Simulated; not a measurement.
# Simulated STM of Pt(110)-(2x1)-Sb surface alloy, part 3 of 3

What would an STM show on Pt(110)-(2x1)-Sb surface alloy at several biases?

Plane-wave DFT, PBEsol, built-in PAW (the session's first sound run).

So far, work function, upper face (eV): step 2 (relaxing the slab) 4.53; step 3 (band densities for the images) 4.51.

### 4. A changed input

Level of this step: plane-wave DFT, PBEsol, built-in PAW; Tersoff-Hamann images.

A run with a changed input: it repeats the earlier run that gave the images with kpoints.mp_grid.grid from [16, 12, 1] to [4, 3, 1]; its output block differs too.

Contents of input.yaml:

```yaml
crystal:
  lattice:
    - [3.92, 0.0, 0.0]
    - [0.0, 5.5437171645, 0.0]
    - [0.0, 0.0, 22.8917171645]
  atoms:
    - { symbol: Pt, position: [0.0, 0.0, 0.3713133418] }
    - { symbol: Pt, position: [0.0, 0.5, 0.3713133418] }
    - { symbol: Pt, position: [0.5, 0.25, 0.4318561696] }
    - { symbol: Pt, position: [0.5, 0.75, 0.4318561696] }
    - { symbol: Pt, position: [0.0, 0.0, 0.4897376987] }
    - { symbol: Pt, position: [0.0, 0.5, 0.4933999562] }
    - { symbol: Pt, position: [0.5, 0.2513921172, 0.5571878272] }
    - { symbol: Pt, position: [0.5, 0.7486078828, 0.5571878272] }
    - { symbol: Pt, position: [0.0, 0.0, 0.607456144] }
    - { symbol: Sb, position: [0.0, 0.5, 0.6158799731] }
kpoints:
  mp_grid: { grid: [4, 3, 1] }
hamiltonian:
  xc: pbesol
scf:
  occupations: { method: fermi_dirac, width: 0.05 }
  convergence: { dr2_threshold: 1.0e-09 }
  n_extra_bands: 22
efield:
  axis: 3
  dipole_correction: true
  ramp_position: 0.97
  ramp_width: 0.06
output:
  band_densities: [{ e_range: [-1.0, 0] }, { e_range: [0, 1.0] }]
  write_potential: true
  write_density: true
  volumetric_format: npy
```

On the command line:

```sh
$ dft run input.yaml --threads 4 --pin off --max-ram 6144MiB --backend cpu --events-out ev --progress --plain --runs-dir out
```

Numbers of over 12 decimals in the logs are rounded to 6 here.

The log of the run:

```text
[...]
Crystal: 10 atoms, lattice volume = 497.468 Å³
Basis set: ecut = 420 eV, 9783 PW (Γ)
Bands: 111, of which v1, the nominal top of the filled ones, is band 89 counted from 1 (88 counted from 0)
Symmetry: 4 space group operations
[...]
k-points: 6 of 12
[...]
SCF iter   1: F=—  HF=-117858.957814 eV  |F-HF|=—  |Δ(HF+E_count)|=         —  Δρ=1.13e-2  dr2=6.07e0  ethr=1.77e-3  p=0.041 e·Å  D=1.47e-2 V/Å  ΔV_dip=-0.34 eV  dr2_dipole=1.92e0  V_vac-E_F(+/−)=4.68/5.02 eV  ⟨swp⟩=8.0  Hψ=2930  notcnv=0  defer=24
[...]
SCF iter  14: F=-117858.792859 eV  HF=-117858.792859 eV  |F-HF|=1.35e-9  |Δ(HF+E_count)|=   2.37e-9  Δρ=2.40e-7  dr2=5.95e-10  ethr=1.00e-12  p=0.101 e·Å  D=3.66e-2 V/Å  ΔV_dip=-0.84 eV  dr2_dipole=2.82e-11  V_vac-E_F(+/−)=4.50/5.34 eV  ⟨swp⟩=15.7  Hψ=2519  notcnv=0
SCF 1 converged in 14 iterations: F = -117858.792859 eV  dr2 = 5.95e-10
[...]
SCF converged after 14 iterations
Free energy (F): -117858.792859 eV
[...]
Internal energy: -117858.691752 eV  (E = F + TS)
E sigma→0 (E₀):  -117858.742305 eV
Entropy (-TS):   -0.101106 eV (-10.111 meV/atom)
Fermi energy:    3.602297 eV
Dipole field:    D = 0.036557 V/Å  (p = 0.100502 e·Å, saw-weighted, corrected)
Work function:   Φ+ = 4.4988 eV   Φ− = 5.3356 eV
[...]
--- Band table (eV; the first three rows and the last of 6) ---
  k-point 0: bands = [... 85 lower, 3.3598, 3.5604, 3.8923, 4.0166, 4.0467, 4.1109, 4.3288, 5.2109, ... 18 higher]
  k-point 1: bands = [... 85 lower, 3.1744, 3.2476, 3.2966, 3.5230, 3.7803, 3.8840, 3.9677, 4.6534, ... 18 higher]
  k-point 2: bands = [... 85 lower, 3.4661, 3.5517, 3.6854, 3.7407, 3.8015, 4.1783, 4.2882, 4.5586, ... 18 higher]
  k-point 5: bands = [... 85 lower, 2.9340, 3.0531, 3.3165, 3.4265, 3.9110, 3.9260, 4.3258, 4.5818, ... 18 higher]
--- Band densities, each state counted as filled ---
  window                                       electrons  max residual (eV)  cut levels
  e_range: [-1, 0]                             14.666667             3.1e-6           0
  e_range: [0, 1]                               7.500000             3.1e-4           0
```

The job ended after 6.9 s (4 threads of Intel Xeon 6975P-C (Granite Rapids), shared host; peak memory 1.4 GiB).

```
                                  quantity  this run  earlier run  difference
            work function, upper face (eV)     4.499        4.507     -0.0078
            work function, lower face (eV)     5.336        5.375      -0.040
             dipole along the normal (e·Å)    0.1005       0.1043     -0.0038
              decay constant at -1 V (Å⁻¹)     1.227        1.220      0.0077
corrugation at -1 V, setpoint from 3 Å (Å)    0.5296       0.5369     -0.0073
              decay constant at +1 V (Å⁻¹)     1.081        1.124      -0.043
corrugation at +1 V, setpoint from 3 Å (Å)    0.4325       0.4964      -0.064
```

What moves beyond 0.01 in its unit (for the dipole 0.5 % and 5e-5 e·Å, for corrugations under 0.1 Å a tenth of their size): dipole along the normal (-0.00384 e·Å), corrugation at +1 V, setpoint from 3 Å (-0.0639 Å), decay constant at +1 V (-0.0434 Å⁻¹) and work function, lower face (-0.0398 eV).

The change shows in the results, which are not taken further.

### 5. The same run with other settings

Another changed input: it repeats the earlier run that gave the images with scf.occupations.method from fermi_dirac to cold and scf.occupations.width from 0.05 to 0.005; its output block differs too.

input.yaml, as its differences from that of step 4:

```diff
@@ -17,3 +17,3 @@
 kpoints:
-  mp_grid: { grid: [4, 3, 1] }
+  mp_grid: { grid: [16, 12, 1] }
 hamiltonian:
@@ -21,3 +21,3 @@
 scf:
-  occupations: { method: fermi_dirac, width: 0.05 }
+  occupations: { method: cold, width: 0.005 }
   convergence: { dr2_threshold: 1.0e-09 }
```

The log of the run:

```text
[...]
Crystal: 10 atoms, lattice volume = 497.468 Å³
Basis set: ecut = 420 eV, 9783 PW (Γ)
Bands: 111, of which v1, the nominal top of the filled ones, is band 89 counted from 1 (88 counted from 0)
Symmetry: 4 space group operations
[...]
k-points: 63 of 192
[...]
SCF iter   1: F=—  HF=-117858.802766 eV  |F-HF|=—  |Δ(HF+E_count)|=         —  Δρ=1.26e-2  dr2=8.13e0  ethr=1.77e-3  p=0.041 e·Å  D=1.47e-2 V/Å  ΔV_dip=-0.34 eV  dr2_dipole=2.58e0  V_vac-E_F(+/−)=4.69/5.03 eV  ⟨swp⟩=8.1  Hψ=30811  notcnv=0  defer=310
[...]
SCF iter  16: F=-117858.609823 eV  HF=-117858.609823 eV  |F-HF|=3.87e-9  |Δ(HF+E_count)|=   2.70e-8  S|Δr|=    0.00e0  Δρ=2.73e-7  dr2=8.51e-10  ethr=1.00e-12  p=0.106 e·Å  D=3.87e-2 V/Å  ΔV_dip=-0.89 eV  dr2_dipole=4.19e-12  V_vac-E_F(+/−)=4.50/5.38 eV  ⟨swp⟩=16.2  Hψ=34135  notcnv=0
SCF 1 converged in 16 iterations: F = -117858.609823 eV  dr2 = 8.51e-10
[...]
SCF converged after 16 iterations
Stability not checked: this state was not tested for a lower state beside it, because cold or Methfessel-Paxton smearing, or corrected tetrahedra, fill the levels in a way that the test cannot read (fill_not_monotonic; see scf.lower_state_search)
Free energy (F): -117858.609823 eV
[...]
Internal energy: -117858.609843 eV  (E = F + TS)
E sigma→0 (E₀):  -117858.609830 eV
Entropy (-TS):   0.000020 eV (0.002 meV/atom)
Fermi energy:    3.584070 eV
Step filling:    the computed levels leave a gap of 0.0017 eV = 0.3 smearing widths at the electron count; against every level under it full and every level over it empty, smearing changes F+E_penalty+E_count by +7.18e-3 meV and its σ→0 estimate by +4.15e-4 meV
Dipole field:    D = 0.038690 V/Å  (p = 0.106366 e·Å, saw-weighted, corrected)
Work function:   Φ+ = 4.4957 eV   Φ− = 5.3814 eV
[...]
--- Band table (eV; the first three rows and the last of 63) ---
  k-point 0: bands = [... 85 lower, 3.3555, 3.5543, 3.9011, 4.0142, 4.0378, 4.0984, 4.3256, 5.1925, ... 18 higher]
  k-point 1: bands = [... 85 lower, 3.3331, 3.5564, 3.8115, 3.9198, 3.9872, 4.1643, 4.2898, 5.0428, ... 18 higher]
  k-point 2: bands = [... 85 lower, 3.3618, 3.5565, 3.5887, 3.6511, 3.9723, 4.0662, 4.3383, 4.4230, ... 18 higher]
  k-point 62: bands = [... 85 lower, 2.9210, 3.2752, 3.3212, 3.4453, 3.5509, 4.0579, 4.6929, 4.9623, ... 18 higher]
--- Band densities, each state counted as filled ---
  window                                       electrons  max residual (eV)  cut levels
  e_range: [-1, 0]                             14.750000             3.1e-6           0
  e_range: [0, 1]                               7.208333             2.4e-4           0
```

Wall time 75 s (4 threads); peak memory 3.8 GiB.

Numbers from this step:

* work function, upper face: 4.496 eV
* work function, lower face: 5.381 eV
* dipole along the normal: 0.1064 e·Å
* decay constant at -1 V: 1.219 Å⁻¹
* decay constant at +1 V: 1.123 Å⁻¹
* step between the vacuum levels: -0.8857 eV

Tip height over the top atom over a1 and a2. Constant current at the density 1.475e-04 e/Å^3, sample bias -1 V.

Ten even steps from '_' (2.71 Å) to '@' (3.25 Å):
```
************++++====------::::------====++++**********
**********++++====----::::::::::::----====++++********
******++++++====----::::........::::----====++++++****
******++++++====--::::....____....::::--====++++++****
********++++====--::....________....::--====++++******
######****++++==--::....________....::--==++++****####
%%%%%%####****++==--::..________..::--==++****####%%%%
@@@@%%%%%%##****++==::....____....::==++****##%%%%%%@@
@@@@@@@@%%%%##**++==--::........::--==++**##%%%%@@@@@@
@@@@@@@@%%%%##**++==--::........::--==++**##%%%%@@@@@@
@@@@@@@@%%%%##**++==--::........::--==++**##%%%%@@@@@@
@@@@%%%%%%##****++==::....____....::==++****##%%%%%%@@
%%%%%%####****++==--::..________..::--==++****####%%%%
######****++++==--::....________....::--==++++****####
********++++====--::....________....::--====++++******
******++++++====--::::....____....::::--====++++++****
******++++++====----::::........::::----====++++++****
**********++++====----::::::::::::----====++++********
************++++====------::::------====++++**********
##**********++++====------::::------====++++**********
```
Columns: a1 from 0 to 0.963; rows upwards: a2 from 0 to 0.95.

Tip height over the top atom over a1 and a2. Constant current at the density 2.639e-04 e/Å^3, sample bias +1 V.

Ten even steps from '_' (2.70 Å) to '@' (3.20 Å):
```
@@@@@@%%%%%%##****++++====----====++++****##%%%%%%@@@@
%%%%%%%%%%####**++++==------------==++++**####%%%%%%%%
%%%%######****++====--::::::::::::--====++****######%%
######****++++==----::............::----==++++****####
####******++====--::....________....::--====++******##
######****++++==--::..____________..::--==++++****####
%%%%%%####**++++==--::..________..::--==++++**####%%%%
@@@@%%%%%%##**++==--::..________..::--==++**##%%%%%%@@
@@@@@@@@%%%%##**++==--::..____..::--==++**##%%%%@@@@@@
@@@@@@@@%%%%##**++==--::........::--==++**##%%%%@@@@@@
@@@@@@@@%%%%##**++==--::..____..::--==++**##%%%%@@@@@@
@@@@%%%%%%##**++==--::..________..::--==++**##%%%%%%@@
%%%%%%####**++++==--::..________..::--==++++**####%%%%
######****++++==--::..____________..::--==++++****####
####******++====--::....________....::--====++******##
######****++++==----::............::----==++++****####
%%%%######****++====--::::::::::::--====++****######%%
%%%%%%%%%%####**++++==------------==++++**####%%%%%%%%
@@@@@@%%%%%%##****++++====----====++++****##%%%%%%@@@@
@@@@@@@@%%%%####**++++============++++**####%%%%@@@@@@
```
Columns: a1 from 0 to 0.963; rows upwards: a2 from 0 to 0.95.

```
                                  quantity  this run  earlier run  difference
            work function, upper face (eV)     4.496        4.507      -0.011
            work function, lower face (eV)     5.381        5.375      0.0060
             dipole along the normal (e·Å)    0.1064       0.1043      0.0020
              decay constant at -1 V (Å⁻¹)     1.219        1.220     -0.0011
corrugation at -1 V, setpoint from 3 Å (Å)    0.5368       0.5369     -1.1e-4
              decay constant at +1 V (Å⁻¹)     1.123        1.124     -0.0010
corrugation at +1 V, setpoint from 3 Å (Å)    0.4961       0.4964     -3.1e-4
```

What moves beyond 0.01 in its unit (for the dipole 0.5 % and 5e-5 e·Å, for corrugations under 0.1 Å a tenth of their size): dipole along the normal (+0.00202 e·Å) and work function, upper face (-0.0109 eV).

### 6. What came out

| Quantity | Value |
| --- | --- |
| work function | 4.51 eV |
| filled states, sample bias -0.3 V, setpoint the mean density at 3 Å | corrugation 0.73 Å, highest over Pt |
| filled states, sample bias -0.3 V, setpoint the mean density at 4.5 Å | corrugation 0.39 Å, highest over Pt |
| filled states, sample bias -1 V, setpoint the mean density at 3 Å | corrugation 0.54 Å, highest over Sb |
| filled states, sample bias -1 V, setpoint the mean density at 4.5 Å | corrugation 0.20 Å, highest over Sb |
| filled states, sample bias -2 V, setpoint the mean density at 3 Å | corrugation 0.53 Å, highest over Sb |
| filled states, sample bias -2 V, setpoint the mean density at 4.5 Å | corrugation 0.20 Å, highest over Sb |
| empty states, sample bias +0.3 V, setpoint the mean density at 3 Å | corrugation 0.77 Å, highest over Pt |
| empty states, sample bias +0.3 V, setpoint the mean density at 4.5 Å | corrugation 0.50 Å, highest over Pt |
| empty states, sample bias +1 V, setpoint the mean density at 3 Å | corrugation 0.50 Å, highest over Sb |
| empty states, sample bias +1 V, setpoint the mean density at 4.5 Å | corrugation 0.23 Å, highest over Pt |
| empty states, sample bias +2 V, setpoint the mean density at 3 Å | corrugation 0.57 Å, highest over Sb |
| empty states, sample bias +2 V, setpoint the mean density at 4.5 Å | corrugation 0.30 Å, highest over Sb |

**Reading.** The bright spots lie over Pt or, by bias and height, over Sb in the filled states and over Pt or, by bias and height, over Sb in the empty states, with corrugations from 0.20 to 0.77 Å. Between 3 and 5 Å the density falls as exp(−2κz) with κ from 1.01 to 1.26 Å⁻¹, so the current drops by a factor of 7.5 to 12 per ångström. The Tersoff-Hamann model takes an s-wave tip and leaves out forces between tip and sample. The in-plane cell was held at the value typed in, not relaxed. Spin-orbit coupling is left out, which matters for the bands of elements this heavy.

[Logs are printed without paths, hosts, clocks, repeated set-up lines and the standing remarks that a program may print on its own settings, such as how far it seeks lower states.]

[Hosts, paths, dates, database ids (printed as entryN), source tags and the programs' standing remarks are cut or masked in the printed files.]
